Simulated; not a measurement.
# ZrPbO3 (model cell, started as cubic perovskite with Zr in the octahedra): a soft mode frozen in, part 2 of 3

Aim: this structure of ZrPbO3 (model cell, started as cubic perovskite with Zr in the octahedra) is to be tested for unstable modes, and one is followed downhill.

DFT PBEsol, scalar-relativistic, plane waves, PAW; PAW set soft_1.

So far, highest frequency on the path or at a solved wavevector (cm⁻¹): step 2 (the dispersion) 834. Also lowest frequency on the path (cm⁻¹): step 2 -182.

## Step 6: Relaxing from the distorted cell

Starting from the lowest point found, all atoms and the cell are let go, so that strain and other modes of the same symmetry can join in.

File input.yaml:

```yaml
crystal:
  lattice:
    - [4.1411122054, 4.1411122054, 0.0]
    - [4.1411122054, 0.0, 4.1411122054]
    - [4.1411122054, 0.0, -4.1411122054]
  atoms:
    - { symbol: Pb, position: [0.0, 0.0, 0.0] }
    - { symbol: Pb, position: [0.0, 0.5, 0.5] }
    - { symbol: Zr, position: [0.5, 0.25, 0.75] }
    - { symbol: Zr, position: [0.5, 0.75, 0.25] }
    - { symbol: O, position: [0.5, 0.0543332295, 0.0543332295] }
    - { symbol: O, position: [0.5, 0.4456667705, 0.4456667705] }
    - { symbol: O, position: [0.0, 0.5, 0.0] }
    - { symbol: O, position: [0.0, 0.0, 0.5] }
    - { symbol: O, position: [0.5, -0.0543332295, 0.5543332295] }
    - { symbol: O, position: [0.5, 0.5543332295, -0.0543332295] }
kpoints:
  mp_grid: { grid: [8, 8, 8] }
hamiltonian:
  xc: pbesol
  pseudopotentials: { kind: paw, paw: { folder: soft_1 }, xc_functional: pbe }
scf:
  occupations: { method: fixed }
output:
  forces: true
  stress: true
  eigenvalues: true
relax:
  adjacent_minimum: "off"
  f_tol: 0.002
  max_steps: 120
  cell: { stress_tol: 0.03 }
```

Launch:

```bash
> dft run input.yaml --threads 8 --pin off --max-ram 16384MiB --backend cpu --events-out ev --progress --plain --runs-dir out
```

Numbers of over 12 decimals in the logs are rounded to 6 here.

Output:

```text
[...]
Crystal: 10 atoms, lattice volume = 142.030 Å³
Basis set: ecut = 420 eV, 2733 PW (Γ), exchange–correlation on 80×80×80 points (8 copies of the dense FFT grid, shifted against one another)
Bands: 54, of which v1, the nominal top of the filled ones, is band 44 counted from 1 (43 counted from 0)
Symmetry: 16 space group operations
[...]
k-points: 59 of 512
[...]
SCF iter   1: F=—  HF=-35148.486825 eV  |F-HF|=—  |Δ(HF+E_count)|=         —  Δρ=5.12e-2  dr2=6.28e0  ethr=3.10e-3  ⟨swp⟩=4.9  Hψ=10389  notcnv=0  defer=428
[...]
SCF iter   9: F=-35146.468337 eV  HF=-35146.468337 eV  |F-HF|=4.34e-9  |Δ(HF+E_count)|=   3.20e-7  Δρ=3.86e-6  dr2=2.67e-8  ethr=1.14e-10  ⟨swp⟩=12.4  Hψ=17932  notcnv=0
SCF 1 converged in 9 iterations: F = -35146.468337 eV  dr2 = 2.67e-8
[...]
relax step   1: F+E_penalty+E_count = -35146.46833680 eV  Δ(F+E_penalty+E_count) = +0.000e0 eV  max|allowed force component| = 7.328e-2 eV/Å  Δτ_max = 0.0000 Å  P = -2.643 GPa  Ω = 142.030 Å³  (9 SCF iters, dr2 threshold 1.00e-7 eV, accepted)
Crystal: 10 atoms, lattice volume = 138.064 Å³
Basis set: ecut = 420 eV, 2709 PW (Γ), exchange–correlation on 80×80×80 points (8 copies of the dense FFT grid, shifted against one another)
[...]
iter 1 solved again at ethr=3.04e-5 eV; its pass at ethr=3.10e-3 eV (dr2=2.67e-2 eV) is discarded
[...]
SCF iter   6: F=-35146.515484 eV  HF=-35146.515483 eV  |F-HF|=2.83e-7  |Δ(HF+E_count)|=   2.10e-7  Δρ=2.47e-5  dr2=8.78e-7  ethr=1.14e-9  ⟨swp⟩=12.0  Hψ=21472  notcnv=0
SCF 2 converged in 6 iterations: F = -35146.515484 eV  dr2 = 8.78e-7
relax step   2: F+E_penalty+E_count = -35146.51548376 eV  Δ(F+E_penalty+E_count) = -4.715e-2 eV  max|allowed force component| = 2.343e-2 eV/Å  Δτ_max = 0.0181 Å  P = +1.768 GPa  Ω = 138.064 Å³  energy of the carried Pulay correction = +8.233e-3 eV  (6 SCF iters, dr2 threshold 1.00e-6 eV, accepted)
Crystal: 10 atoms, lattice volume = 139.248 Å³
Basis set: ecut = 420 eV, 2717 PW (Γ), exchange–correlation on 80×80×80 points (8 copies of the dense FFT grid, shifted against one another)
[...]
SCF iter   6: F=-35146.522805 eV  HF=-35146.522805 eV  |F-HF|=2.18e-8  |Δ(HF+E_count)|=   1.17e-8  Δρ=9.03e-6  dr2=9.55e-8  ethr=1.14e-9  ⟨swp⟩=4.7  Hψ=10276  notcnv=0
SCF 3 converged in 6 iterations: F = -35146.522805 eV  dr2 = 9.55e-8
relax step   3: F+E_penalty+E_count = -35146.52280484 eV  Δ(F+E_penalty+E_count) = -7.321e-3 eV  max|allowed force component| = 1.676e-2 eV/Å  Δτ_max = 0.0043 Å  P = +0.231 GPa  Ω = 139.248 Å³  energy of the carried Pulay correction = +5.751e-3 eV  (6 SCF iters, dr2 threshold 1.00e-6 eV, accepted)
[...]
relax step   4: F+E_penalty+E_count = -35146.52337857 eV  Δ(F+E_penalty+E_count) = -5.737e-4 eV  max|allowed force component| = 4.451e-3 eV/Å  Δτ_max = 0.0013 Å  P = -0.013 GPa  Ω = 139.420 Å³  energy of the carried Pulay correction = +5.392e-3 eV  (4 SCF iters, dr2 threshold 1.00e-6 eV, accepted)
[...]
relax step   5: F+E_penalty+E_count = -35146.52340514 eV  Δ(F+E_penalty+E_count) = -2.657e-5 eV  max|allowed force component| = 1.457e-3 eV/Å  Δτ_max = 0.0013 Å  P = +0.003 GPa  Ω = 139.415 Å³  energy of the carried Pulay correction = +5.402e-3 eV  (6 SCF iters, dr2 threshold 7.98e-9 eV, accepted)
[...]
relax step   6: F+E_penalty+E_count = -35146.51915872 eV  Δ(F+E_penalty+E_count) = +4.246e-3 eV  max|allowed force component| = 1.223e-3 eV/Å  Δτ_max = 0.0000 Å  P = -0.059 GPa  Ω = 139.415 Å³  stress off target by 8.94e-2 GPa  SCF on the basis re-selected at this cell (its energy is not comparable with the rows above)  (7 SCF iters)
[...]
relax step   7: F+E_penalty+E_count = -35146.51933812 eV  Δ(F+E_penalty+E_count) = -1.794e-4 eV  max|allowed force component| = 2.991e-5 eV/Å  Δτ_max = 0.0013 Å  P = +0.009 GPa  Ω = 139.344 Å³  energy of the carried Pulay correction = +1.494e-4 eV  (5 SCF iters, dr2 threshold 2.00e-8 eV, accepted)
[...]
SCF iter   5: F=-35146.519217 eV  HF=-35146.519217 eV  |F-HF|=7.28e-12  |Δ(HF+E_count)|=  7.28e-12  Δρ=1.49e-7  dr2=1.89e-11  ethr=1.00e-12  ⟨swp⟩=10.7  Hψ=17183  notcnv=0
SCF 8 converged in 5 iterations: F = -35146.519217 eV  dr2 = 1.89e-11
relax step   8: F+E_penalty+E_count = -35146.51921651 eV  Δ(F+E_penalty+E_count) = +1.216e-4 eV  max|allowed force component| = 5.304e-5 eV/Å  Δτ_max = 0.0000 Å  P = +0.007 GPa  Ω = 139.344 Å³  stress off target by 7.99e-3 GPa  SCF on the basis re-selected at this cell (its energy is not comparable with the rows above)  (5 SCF iters)
[...]
SCF converged after 5 iterations
Free energy (F): -35146.519217 eV
[...]
Internal energy: -35146.519217 eV  (E = F + TS)
E sigma→0 (E₀):  -35146.519217 eV
Fermi energy:    10.342491 eV
[...]
--- Forces (eV/Å), atoms counted from 1 ---
  atom   1  Pb     0.00000000    -0.00000000     0.00000000
  atom   2  Pb     0.00000000     0.00000000    -0.00000000
  atom   3  Zr     0.00000000     0.00000000     0.00000000
  atom   4  Zr     0.00000000     0.00000000     0.00000000
  atom   5  O     -0.00005304    -0.00000000    -0.00000000
  atom   6  O      0.00005304     0.00000000     0.00000000
  atom   7  O      0.00000000    -0.00000000    -0.00000000
  atom   8  O     -0.00000000     0.00000000     0.00000000
  atom   9  O      0.00000000    -0.00000000     0.00005304
  atom  10  O      0.00000000     0.00000000    -0.00005304
  max |Σ_I F_I| component: 1.39e-17 eV/Å
--- Stress (GPa, compression-positive) ---
        0.007192       0.000000       0.000000
        0.000000       0.007989      -0.000000
        0.000000      -0.000000       0.007192
  P = ⅓ Tr σ = 0.0075 GPa (0.075 kbar)
--- Band table (eV; the first three rows and the last of 59) ---
  k-point 0: bands = [... 40 lower, 9.4698, 9.5625, 9.6367, 9.6367, 13.5024, 13.5024, 13.8373, 15.9171, ... 6 higher]
  k-point 1: bands = [... 40 lower, 9.3835, 9.6001, 9.6219, 9.6953, 13.6410, 13.6470, 13.9700, 15.5540, ... 6 higher]
  k-point 2: bands = [... 40 lower, 9.3184, 9.4906, 9.5000, 9.7638, 13.9047, 13.9824, 14.2799, 14.8040, ... 6 higher]
  k-point 58: bands = [... 40 lower, 8.9416, 9.4475, 9.4475, 10.3425, 13.8442, 13.9653, 14.4737, 14.4737, ... 6 higher]
--- Relaxed structure (6 steps of the walk, 6 accepted, 2 SCFs on fresh bases) ---
  F+E_penalty+E_count = -35146.51921651 eV   max|allowed force component| = 5.304e-5 eV/Å   (the final SCF, on the basis selected at the relaxed cell)
  cell:  # Å, volume = 139.3443 Å³
    - [4.082783, 4.179714, 0]
    - [4.082783, 0, 4.082783]
    - [4.082783, 0, -4.082783]
  atoms:
    - { symbol: Pb, position: [0, 0, 0] }
    - { symbol: Pb, position: [0, 0.500000, 0.500000] }
    - { symbol: Zr, position: [0.500000, 0.25, 0.75] }
    - { symbol: Zr, position: [0.500000, 0.75, 0.25] }
    - { symbol: O, position: [0.500000, 0.055860, 0.055860] }
    - { symbol: O, position: [0.500000, 0.444140, 0.444140] }
    - { symbol: O, position: [0, 0.500000, 0.0] }
    - { symbol: O, position: [0, 0.0, 0.500000] }
    - { symbol: O, position: [0.500000, -0.055860, 0.555860] }
    - { symbol: O, position: [0.500000, 0.555860, -0.055860] }
```

Run time: 26 s. Hardware: 8 threads of Arm Neoverse V2, shared host; peak memory 0.86 GiB.

Relaxation path:

| step | energy less that of the first step (eV) | largest force component (eV/Å) | pressure (GPa) | volume (Å³) |
| --- | --- | --- | --- | --- |
| 1 | 0.0000 | 0.0733 | -2.64 | 142.03 |
| 2 | -0.0471 | 0.0234 | 1.77 | 138.06 |
| 3 | -0.0545 | 0.0168 | 0.23 | 139.25 |
| 4 | -0.0550 | 0.0045 | -0.01 | 139.42 |
| 5 | -0.0551 | 0.0015 | 0.00 | 139.42 |
| 6* | -0.0508 | 0.0012 | -0.06 | 139.42 |
| 7 | -0.0510 | 0.0000 | 0.01 | 139.34 |
| 8* | -0.0509 | 0.0001 | 0.01 | 139.34 |

Relaxation steps marked * repeat the geometry before them on a plane-wave basis chosen anew for their cell, so energy and pressure can jump there.

Forces are held to the 16 operations that the run works with; a distortion that breaks them can't arise in this run.

```
conventional cell, symmetrised  before  after  change
                         a (Å)   5.856  5.774  -1.4 %
                         b (Å)   5.856  5.774  -1.4 %
                         c (Å)   8.282  8.359  +0.9 %
              volume (Å³/atom)   14.20  13.93  -1.9 %
```

The atoms that moved most (Å, as changes of fractional coordinates times the final cell):

```csv
atom,dx,dy,dz,length
O6,-0.012,0.000,0.000,0.012
O5,0.012,0.000,0.000,0.012
O9,0.000,0.000,-0.012,0.012
O10,0.000,0.000,0.012,0.012
```

This step gave:

| Property | Result |
| --- | --- |
| pressure | 0.007458 GPa |
| gap on the k-mesh | 2.046 eV |
| volume per atom | 13.93 Å³ |

The distorted start has space group I4/mcm; the relaxation ends in I4/mcm.

## Step 7: The new phase in its own primitive cell

The relaxed structure is symmetrised, reduced to its primitive cell and relaxed tightly, as its phonons need.

input.yaml, the sections that differ from step 6:

```yaml
crystal:
  lattice:
    - [-2.886963415, 2.886963415, 4.1797144722]
    - [2.886963415, -2.886963415, 4.1797144722]
    - [2.886963415, 2.886963415, -4.1797144722]
  atoms:
    - { symbol: Pb, position: [0.75, 0.25, 0.5] }
    - { symbol: Pb, position: [0.25, 0.75, 0.5] }
    - { symbol: Zr, position: [0.0, 0.0, 0.0] }
    - { symbol: Zr, position: [0.5, 0.5, 0.0] }
    - { symbol: O, position: [0.6941403426, 0.1941403426, 0.8882806851] }
    - { symbol: O, position: [0.3058596574, 0.8058596574, 0.1117193149] }
    - { symbol: O, position: [0.75, 0.75, 0.0] }
    - { symbol: O, position: [0.25, 0.25, 0.0] }
    - { symbol: O, position: [0.1941403426, 0.3058596574, 0.5] }
    - { symbol: O, position: [0.8058596574, 0.6941403426, 0.5] }
relax:
  adjacent_minimum: "off"
  f_tol: 0.001
  max_steps: 60
  cell: { stress_tol: 0.01 }
# kpoints, hamiltonian, scf, output: as in step 6
```

Output:

```text
[...]
Crystal: 10 atoms, lattice volume = 139.344 Å³
Basis set: ecut = 420 eV, 2717 PW (Γ), exchange–correlation on 80×80×80 points (8 copies of the dense FFT grid, shifted against one another)
Bands: 54, of which v1, the nominal top of the filled ones, is band 44 counted from 1 (43 counted from 0)
Symmetry: 16 space group operations
[...]
k-points: 59 of 512
[...]
- { symbol: Pb, position: [0.250000, 0.75, 0.5] }
    - { symbol: Zr, position: [0.0, 0.0, 0.0] }
    - { symbol: Zr, position: [0.5, 0.5, 0.0] }
    - { symbol: O, position: [0.694140342575, 0.194140, 0.88828068515] }
    - { symbol: O, position: [0.305859657425, 0.805860, 0.111719] }
    - { symbol: O, position: [0.75, 0.75, 0.0] }
    - { symbol: O, position: [0.25, 0.25, 0.0] }
    - { symbol: O, position: [0.194140, 0.305859657425, 0.5] }
    - { symbol: O, position: [0.805860, 0.694140, 0.5] }
[key lines of the parts left out:]
SCF converged after 8 iterations
Free energy (F): -35146.519217 eV
Fermi energy:    10.342492 eV
P = ⅓ Tr σ = 0.0075 GPa (0.075 kbar)
```

The job ended after 7.5 s (8 threads; peak memory 0.83 GiB; 57 s of CPU time).

Little changed from the start: no atom moved by 0.005 Å and no cell edge by 0.1 %.

Numbers from this step:

```yaml
direct_gap_on_mesh: 2.220 eV
```

The largest force component left is 0.038 meV/Å and the pressure is 0.007 GPa, within the tolerances set. The cell now holds 13.93 Å³/atom.

(Part 2 of 3 ends here.)

[Logs are printed without paths, hosts, clocks, repeated set-up lines and the standing remarks that a program may print on its own settings, such as how far it seeks lower states.]

[Hosts, paths, dates, database ids (printed as entryN), source tags and the programs' standing remarks are cut or masked in the printed files.]
